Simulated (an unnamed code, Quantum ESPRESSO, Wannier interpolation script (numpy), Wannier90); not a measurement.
**free-standing triangular Cr monolayer, spacing 2.56 A: intrinsic Hall effects**

Aim: the intrinsic anomalous Hall and Nernst conductivities of free-standing triangular Cr monolayer, spacing 2.56 A, and how far they are converged.

Calculated with the unnamed code; PBE, plane waves, spinors with spin–orbit coupling; Wannier interpolation.

### 1. Starting point

The cell holds 1 atom: 1 Cr. Cell: a = 2.560 Å, b = 2.560 Å, c = 14.000 Å, α = 90.0°, β = 90.0°, γ = 120.0°. model lattice. Vacuum lies along c.

 

### 2. Self-consistent run

Without spin–orbit coupling the anomalous Hall conductivity of a collinear magnet vanishes, so the run uses two-component states. It also sets the energy scale for the windows of the Wannier step. With the coupling on, the direction of the moments lowers the symmetry and decides which components may be finite. A path through the zone is solved too, as a test for the model.

Starting order: parallel moments, majority spin along (0.00, 0.00, 1.00).

Input file input.yaml:

```yaml
crystal:
  lattice:
    - [2.56, 0.0, 0.0]
    - [-1.28, 2.217025, 0.0]
    - [0.0, 0.0, 14.0]
  atoms:
    - { symbol: Cr, position: [0.0, 0.0, 0.5], spin: 2.5, spin_axis: [0.0, 0.0, 1.0] }
kpoints:
  mp_grid: { grid: [9, 9, 1] }
  band_path:
    path:
      - [0.0, 0.0, 0.0]
      - [0.5000000028, -3.8e-09, 0.0]
      - [0.3333333352, 0.3333333276, 0.0]
      - [0.0, 0.0, 0.0]
    npoints: 15
scf:
  occupations: { method: fermi_dirac, width: 0.05 }
  n_extra_bands: 14
  max_iter: 120
hamiltonian:
  xc: pbe
  pseudopotentials: { kind: nc_fr }
magnetization:
  noncollinear: true
  spin_orbit: true
basis:
  ecutwfc: 1020.0
output:
  write_bands: true
  eigenvalues: true
checkpoint:
  write: ck
```

Run with:

```sh
$ dft run input.yaml --threads 2 --pin off --max-ram 6144MiB --backend cpu --events-out ev --progress --plain --runs-dir out
```

Numbers of over 12 decimals in the logs are rounded to 6 here.

What it wrote:

```text
Warning: basis.ecutwfc = 1020 eV is below the records' recommended 1278.935154 eV, and the density's cutoff is lower with it unless basis.ecutrho_ratio is high enough to keep the records' density cutoff: compare with a run at a higher cutoff
scf.n_extra_bands = 14 over 14 filled bands (N_el = 14.0): the run solves 28 bands
Engine: dft, aarch64-unknown-linux-gnu
Pseudopotentials: kind: nc_fr
Pseudopotential: Cr, nc_fr, valence charge 14, recommended cutoff 1278.935154 eV (normal), Cr.nc_fr.paw (PseudoDojo's, or run here from an input of PseudoDojo's: the run reads no file of this project's for it)
Functional definition: PBE
  parameter kappa = 0.804
  parameter beta = 0.066725
  exchange = pbe_x(kappa = kappa, mu = beta*pi^2/3)
  correlation = pbe_c(beta = beta)
Crystal: 1 atoms, lattice volume = 79.458 Å³
Basis set: ecut = 1020 eV, 5929 PW (Γ)
Bands: 28, of which v1, the nominal top of the filled ones, is band 14 counted from 1 (13 counted from 0)
Symmetry: 12 space group operations + 12 with time reversal
Magnetic group: BNS 191.240 (UNI 1470), of the structure as read, at distance tolerance 4.3e-5 Å
k-points: 12 of 81 (time reversal used)
Projection manifold: j_resolved (fully-relativistic pseudo-atomic orbitals)
Non-local potential: Cr, projectors of the file, l = 0: 2, l = 1: 4, l = 2: 4
Initial density: superposition of atomic densities (neutral atoms: chi_scale 0, normalization atom)
Starting moments: Σ|m| = 2.5 μB on 1 of 1 site
Initial wavefunctions: pseudopotential atomic-orbital guess
Functional: x = pbe(κ = 0.804, μ = 0.219515), c = pbe(β = 0.066725)
SCF iter   1: F=—  HF=-2419.557286 eV  |F-HF|=—  |Δ(HF+E_count)|=         —  Δρ=9.88e-2  dr2=4.01e0  dr2_m=1.78e0  ethr=3.10e-3  |M|=1.54e0 ∫|m|=1.54e0 μB  |m|>n=1.3e-1 m-floor=1.3e-1 τ_xc=0.0e0 mc-row=1.3e-1  β_m=0.30  ⟨swp⟩=9.5  Hψ=2384  notcnv=0  defer=14
preconditioner: auto → none  [metal: Δε(μ)=0.114 eV  Ē_g=6.963 eV  σ=0.050 eV  W_gap=0.45  n_scr=8 (ndim 8)  ℏωp=10.2 eV  f_vac=0.660  D(μ)=3.00/eV (n_scr^D=10)  sad-step TF]
SCF iter   2: F=—  HF=-2418.967436 eV  |F-HF|=—  |Δ(HF+E_count)|=   5.90e-1  Δρ=5.02e-2  dr2=5.26e-1  dr2_m=4.59e-1  ethr=3.10e-3  |M|=1.95e0 ∫|m|=1.95e0 μB  |m|>n=6.2e-2 m-floor=6.4e-2 τ_xc=2.6e-3 mc-row=6.4e-2 uncertified=242  β_m=0.30  ⟨swp⟩=3.4  Hψ=848  notcnv=0  defer=72
SCF iter   3: F=—  HF=-2418.913565 eV  |F-HF|=—  |Δ(HF+E_count)|=   5.39e-2  Δρ=3.85e-2  dr2=1.28e-1  dr2_m=2.70e-1  ethr=3.10e-3  |M|=2.07e0 ∫|m|=2.07e0 μB  |m|>n=5.8e-2 m-floor=6.4e-2 τ_xc=5.6e-3 mc-row=6.4e-2 uncertified=1142  β_m=0.30  ⟨swp⟩=2.1  Hψ=379  notcnv=0  defer=72
SCF iter   4: F=—  HF=-2418.947440 eV  |F-HF|=—  |Δ(HF+E_count)|=   3.39e-2  Δρ=3.01e-2  dr2=3.29e-2  dr2_m=1.65e-1  ethr=9.15e-4  |M|=2.19e0 ∫|m|=2.19e0 μB  |m|>n=4.8e-2 m-floor=5.6e-2 τ_xc=7.5e-3 mc-row=5.6e-2 uncertified=4098  β_m=1.00  ⟨swp⟩=2.5  Hψ=581  notcnv=0  defer=67
SCF iter   5: F=—  HF=-2419.035509 eV  |F-HF|=—  |Δ(HF+E_count)|=   8.81e-2  Δρ=8.71e-3  dr2=1.05e-2  dr2_m=1.39e-2  ethr=2.35e-4  |M|=2.19e0 ∫|m|=2.19e0 μB  |m|>n=1.8e-3 m-floor=1.9e-3 τ_xc=9.4e-3 mc-row=1.9e-3 uncertified=30516  β_m=0.30  ⟨swp⟩=3.0  Hψ=603  notcnv=0  defer=68
SCF iter   6: F=—  HF=-2419.036928 eV  |F-HF|=—  |Δ(HF+E_count)|=   1.42e-3  Δρ=6.25e-3  dr2=2.12e-3  dr2_m=7.11e-3  ethr=7.47e-5  |M|=2.20e0 ∫|m|=2.20e0 μB  |m|>n=7.3e-2 m-floor=1.3e-1 τ_xc=1.0e-2 mc-row=1.3e-1 uncertified=21172  β_m=1.00  ⟨swp⟩=2.8  Hψ=645  notcnv=0  defer=70
SCF iter   7: F=—  HF=-2419.040736 eV  |F-HF|=—  |Δ(HF+E_count)|=   3.81e-3  Δρ=2.11e-3  dr2=6.36e-4  dr2_m=8.11e-4  ethr=1.52e-5  |M|=2.18e0 ∫|m|=2.18e0 μB  |m|>n=1.8e-3 m-floor=1.9e-3 τ_xc=1.0e-2 mc-row=1.9e-3 uncertified=30292  β_m=0.30  ⟨swp⟩=2.1  Hψ=540  notcnv=0  defer=70
SCF iter   8: F=—  HF=-2419.040705 eV  |F-HF|=—  |Δ(HF+E_count)|=   3.11e-5  Δρ=1.88e-3  dr2=3.03e-5  dr2_m=6.48e-4  ethr=4.54e-6  |M|=2.18e0 ∫|m|=2.18e0 μB  |m|>n=6.7e-2 m-floor=1.1e-1 τ_xc=1.0e-2 mc-row=1.1e-1 uncertified=20434  β_m=0.30  ⟨swp⟩=2.2  Hψ=341  notcnv=0  defer=70
Mixer restart at iter 8: flushing history
spin-set hold released at iteration 8 (site moments contracting): the magnetisation degrees of freedom join the quasi-Newton model from the next iteration; the mixer history was flushed
SCF iter   9: F=—  HF=-2419.040852 eV  |F-HF|=—  |Δ(HF+E_count)|=   1.47e-4  Δρ=1.71e-3  dr2=9.66e-6  dr2_m=5.37e-4  ethr=2.16e-7  |M|=2.17e0 ∫|m|=2.17e0 μB  |m|>n=1.3e-1 m-floor=1.4e-1 τ_xc=1.1e-2 mc-row=1.4e-1 uncertified=16122  β_m=0.51  ⟨swp⟩=2.5  Hψ=414  notcnv=0  defer=70
SCF iter  10: F=—  HF=-2419.041204 eV  |F-HF|=—  |Δ(HF+E_count)|=   3.51e-4  Δρ=1.05e-3  dr2=2.62e-4  dr2_m=2.00e-4  ethr=6.90e-8  |M|=2.15e0 ∫|m|=2.15e0 μB  |m|>n=3.4e-2 m-floor=3.5e-2 τ_xc=1.1e-2 mc-row=3.5e-2 uncertified=14340  β_m=0.55  ⟨swp⟩=3.8  Hψ=581  notcnv=0  defer=70
SCF iter  11: F=—  HF=-2419.041366 eV  |F-HF|=—  |Δ(HF+E_count)|=   1.62e-4  Δρ=7.70e-4  dr2=5.34e-5  dr2_m=1.08e-4  ethr=6.90e-8  |M|=2.13e0 ∫|m|=2.13e0 μB  |m|>n=1.1e-1 m-floor=1.1e-1 τ_xc=1.1e-2 mc-row=1.1e-1 uncertified=14724  β_m=0.71  ⟨swp⟩=3.4  Hψ=538  notcnv=0  defer=70
SCF iter  12: F=—  HF=-2419.041501 eV  |F-HF|=—  |Δ(HF+E_count)|=   1.35e-4  Δρ=3.59e-4  dr2=4.15e-6  dr2_m=2.35e-5  ethr=6.90e-8  |M|=2.11e0 ∫|m|=2.11e0 μB  |m|>n=3.3e-2 m-floor=3.4e-2 τ_xc=1.2e-2 mc-row=3.4e-2 uncertified=13176  β_m=0.86  ⟨swp⟩=3.0  Hψ=477  notcnv=0  defer=70
SCF iter  13: F=—  HF=-2419.041559 eV  |F-HF|=—  |Δ(HF+E_count)|=   5.75e-5  Δρ=5.90e-5  dr2=1.44e-6  dr2_m=6.53e-7  ethr=2.96e-8  |M|=2.08e0 ∫|m|=2.08e0 μB  |m|>n=3.9e-3 m-floor=3.9e-3 τ_xc=1.2e-2 mc-row=3.9e-3 uncertified=4926  β_m=0.93  ⟨swp⟩=3.0  Hψ=513  notcnv=0  defer=70
SCF iter  14: F=—  HF=-2419.041561 eV  |F-HF|=—  |Δ(HF+E_count)|=   2.31e-6  Δρ=3.49e-5  dr2=2.05e-7  dr2_m=2.24e-7  ethr=1.03e-8  |M|=2.08e0 ∫|m|=2.08e0 μB  |m|>n=3.3e-3 m-floor=3.5e-3 τ_xc=1.2e-2 mc-row=3.5e-3 uncertified=2274  β_m=0.89  ⟨swp⟩=3.2  Hψ=490  notcnv=0  defer=70
SCF iter  15: F=-2419.041562 eV  HF=-2419.041562 eV  |F-HF|=7.19e-9  |Δ(HF+E_count)|=   6.73e-7  Δρ=5.27e-6  dr2=2.92e-9  dr2_m=5.80e-9  ethr=7.14e-10  |M|=2.08e0 ∫|m|=2.08e0 μB  |m|>n=3.2e-3 m-floor=3.3e-3 τ_xc=1.2e-2 mc-row=3.3e-3 uncertified=2280  ⟨swp⟩=12.4  Hψ=2037  notcnv=0
SCF 1 converged in 15 iterations: F = -2419.041562 eV  dr2 = 2.92e-9
NSCF: frozen V_eff on 46 k-points
SCF converged after 15 iterations
Magnetization: |M| = 2.0801 μB,  M = (-0.0000, +0.0000, +2.0801) μB
Absolute magnetization: 2.0803 μB (∫|m|)
  site 0: m = (-0.0000, -0.0000, +1.6648) μB, |m| = 1.6648 μB  (R = 1.06 Å)
Free energy (F): -2419.041562 eV
Harris-Foulkes:  -2419.041562 eV  (|F-HF|=7.19e-9)
Internal energy: -2419.024664 eV  (E = F + TS)
E sigma→0 (E₀):  -2419.033113 eV
Entropy (-TS):   -0.016898 eV (-16.898 meV/atom)
Fermi energy:    -1.208453 eV
--- Per-component energies (eV) ---
  E_band       = -422.357594
  E_kinetic    = 1051.467833
  E_local      = -7583.932910  (includes V_loc(G=0)·N_el)
  E_nonlocal   = -176.977191
  E_hartree    = 3324.895638
  E_xc         = -357.107894
  E_vxc        = -362.704879  (∫ρ·V_xc dr)
  E_ewald      = 1322.629859
  E_smearing   = -0.016898  (= −TS)
  E_closure    = -0.000000  (closes the sum)
  Σ components = -2419.041562   (vs F -2419.041562, Δ=0.00e0)
--- Band table (eV; the first three rows and the last of 12) ---
  k-point 0: bands = [... 10 lower, -3.0703, -1.9483, -1.8768, -1.1042, -0.7251, -0.3761, -0.3037, -0.2127, ... 10 higher]
  k-point 1: bands = [... 10 lower, -2.9017, -2.1276, -1.6430, -1.5500, -0.6158, -0.5243, -0.4801, -0.0904, ... 10 higher]
  k-point 2: bands = [... 10 lower, -2.5184, -2.3638, -2.2209, -1.1188, -1.0359, -0.9232, -0.2377, 0.0971, ... 10 higher]
  k-point 11: bands = [... 10 lower, -2.1221, -2.0920, -1.4185, -1.2485, -1.2375, -0.9275, -0.9037, 1.5300, ... 10 higher]
```

Run time: 33 s. Hardware: 2 threads of Arm Neoverse V2, shared host; peak memory 0.67 GiB; 66 s of CPU time.

Read from the output:

| Item | Value |
| --- | --- |
| Fermi energy | -1.208 eV |
| magnetization | 2.080 μB |

Spin moment about the atom, smooth weight 0.5 Å wide by atom:

| atom | x (μB) | y (μB) | z (μB) | size |
| --- | --- | --- | --- | --- |
| Cr1 | 0.00 | 0.00 | 1.65 | 1.65 |

The run ends ferromagnetic, in the typed pattern.

The cutoff lies under the one recommended for these potentials, to save time; total energies need not be converged at it.

### 3. Overlaps and projections

Hall sums need up to millions of k-points, far too many to solve directly. Wannier functions carry the Hamiltonian from a coarse mesh to any point. States in the frozen window are kept exactly on the mesh, and the wide outer window gives the s and p orbitals states to project on.

Trial orbitals: Cr 4s, Cr 4p and Cr 3d (18 spinor functions). The windows are counted from the Fermi energy of the run before: outer to 38.0 eV above it, frozen to 3.0 eV.

input.yaml, the sections that differ from step 2:

```yaml
kpoints:
  mp_grid: { grid: [9, 9, 1] }
checkpoint:
  read: ck
  post_process_only: true
output:
  wannier:
    kmesh: [6, 6, 1]
    projections:
      - { species: Cr, l: s, shell: 4 }
      - { species: Cr, l: p, shell: 4 }
      - { species: Cr, l: d, shell: 3 }
    seedname: w
    disentanglement:
      window: [-6.62, 36.79]
      frozen_window: [-6.62, 1.79]
      conv_tol: 1.0e-07
      mix: 1.0
    minimise: true
    conv_tol: 1.0e-05
    max_iter: 1500
    write_tb: true
    ahc: { kmesh: [24, 24, 1], sigma_tolerance_s_per_cm: 50.0 }
# crystal, scf, hamiltonian, magnetization, basis: as in step 2
```

What it wrote:

```text
[...]
Cr: the file doesn't list 4p, so it is added from the neutral free atom
[...]
Crystal: 1 atoms, lattice volume = 79.458 Å³
Basis set: ecut = 1020 eV, 5929 PW (Γ)
Bands: 28, of which v1, the nominal top of the filled ones, is band 14 counted from 1 (13 counted from 0)
Symmetry: 12 space group operations + 12 with time reversal
[...]
k-points: 12 of 81 (time reversal used)
Projection manifold: j_resolved (fully-relativistic pseudo-atomic orbitals)
[...]
Stability of the state it starts from, as read at its close in the noncollinear treatment: not read negative (Ritz values of 1 − χ₀K, real part plus size of imaginary part, from 0.20 to 0.27, by its mixing steps under the symmetry group of the SCF that read it)
Starting moments: Σ|m| = 2.5 μB on 1 of 1 site; this step starts from the density that it was given
[...]
NSCF: frozen V_eff on 12 k-points
SCF 1: post-processed at a frozen density
[...]
the Wannier pass solved 10 of the 36 points of its mesh, and has the states at the others by symmetry: states obtained by the crystal's operations at points that were solved too leave a residual of 3.60e-13 eV (read by the count's bands and the next), within 1.11e-5 eV
[...]
post-processed at a frozen density (a non-self-consistent diagonalisation pass)
Frozen density: held to its close (this run's Kohn–Sham map moves it by 0.999 times the closing residual that it is held to, a close tighter than 2.5e-8 e/Å³ being held as that figure; up to 4 times is held)
Magnetization: |M| = 2.0801 μB,  M = (-0.0000, -0.0000, +2.0801) μB
Absolute magnetization: 2.0803 μB (∫|m|)
  site 0: m = (-0.0000, +0.0000, +1.6648) μB, |m| = 1.6648 μB  (R = 1.06 Å)
Free energy (F): -2419.041562 eV
[...]
Internal energy: -2419.024664 eV  (E = F + TS)
E sigma→0 (E₀):  -2419.033113 eV
Entropy (-TS):   -0.016898 eV (-16.898 meV/atom)
Fermi energy:    -1.208453 eV
[...]
--- Band table (eV; the first three rows and the last of 12) ---
  k-point 0: bands = [... 10 lower, -3.0703, -1.9483, -1.8768, -1.1042, -0.7251, -0.3761, -0.3037, -0.2127, ... 10 higher]
  k-point 1: bands = [... 10 lower, -2.9017, -2.1276, -1.6430, -1.5500, -0.6158, -0.5243, -0.4801, -0.0904, ... 10 higher]
  k-point 2: bands = [... 10 lower, -2.5184, -2.3638, -2.2209, -1.1188, -1.0359, -0.9232, -0.2377, 0.0971, ... 10 higher]
  k-point 11: bands = [... 10 lower, -2.1221, -2.0920, -1.4185, -1.2485, -1.2375, -0.9275, -0.9037, 1.5300, ... 10 higher]
Wannier search: line search 1 of at most 1500: gauge-dependent spread (as the search counts it) 9.6492291 Å², largest recent change 3.1e0 Å² and fall left 1.1e-1 Å² against conv_tol 1.0e-5 Å², 0 stops escaped
[...]
```

It took 2.2 min on 2 threads; peak memory 1.2 GiB; 4.4 min of CPU time.

Numbers from this step:

| Quantity | Value |
| --- | --- |
| gauge-invariant spread | 14.26 Å² |
| total spread | 18.61 Å² |
| line searches of the spread | 105 |
| subspace iterations | 62 |
| mean miss of frozen states between mesh points | 0.01750 eV |

w.ahc.toml

```text
mesh = [24, 24, 1]
sigma_tolerance_s_per_cm = 50.0
# the errors of sigma are of its sum over the zone: they say nothing of the Wannier model that is summed
dis_n_iter = 62
dis_converged = true
minimise_n_iter = 105
minimise_converged = true
minimise_end = "settled"
b_vectors_match_mmn = true
fermi_source = "both-meshes"

[[fermi]]
fermi_ev = -1.2136
sigma_source = "wannier-interpolation"
sigma_s_per_cm = [0.0050, 0.0018, 73.4679]

[fermi.scan]
fermi_ev = -1.2136
bz_sum = "stratified"
sigma_s_per_cm = [0.0050, 0.0018, 73.4679]
sigma_error_s_per_cm = [0.0084, 0.0071, 6.5713]
stratified_sigma_s_per_cm = [0.0050, 0.0018, 73.4679]
stratified_standard_error_s_per_cm = [0.0084, 0.0071, 6.5713]
near_crossing_error_s_per_cm = 14.9317
filled_states_min_max = [5, 7]
cells_refined = 0

[fermi.scan.terms_ang2]
omega_bar = [-0.0000, -0.0000, 0.0011]
d_a = [-0.0000, -0.0000, -0.0008]
d_d = [0.0000, 0.0000, -0.2401]
```

(Continued in part 2 of 3.)

[Logs and program files are shortened in this print: banners, set-up blocks, solver, clock and traceback lines can be left out without a mark of their own.]

[Logs are printed without paths, hosts, clocks, repeated set-up lines and the standing remarks that a program may print on its own settings, such as how far it seeks lower states.]

[Hosts, paths, dates, database ids (printed as entryN), source tags and the programs' standing remarks are cut or masked in the printed files.]

[Where a cell is said to come from a database of computed structures, the database is the Materials Project.]

[Lattice constants of own cells that a recipe calls measured were typed without a cited source.]

[This study's Quantum ESPRESSO runs used version 7.5.]
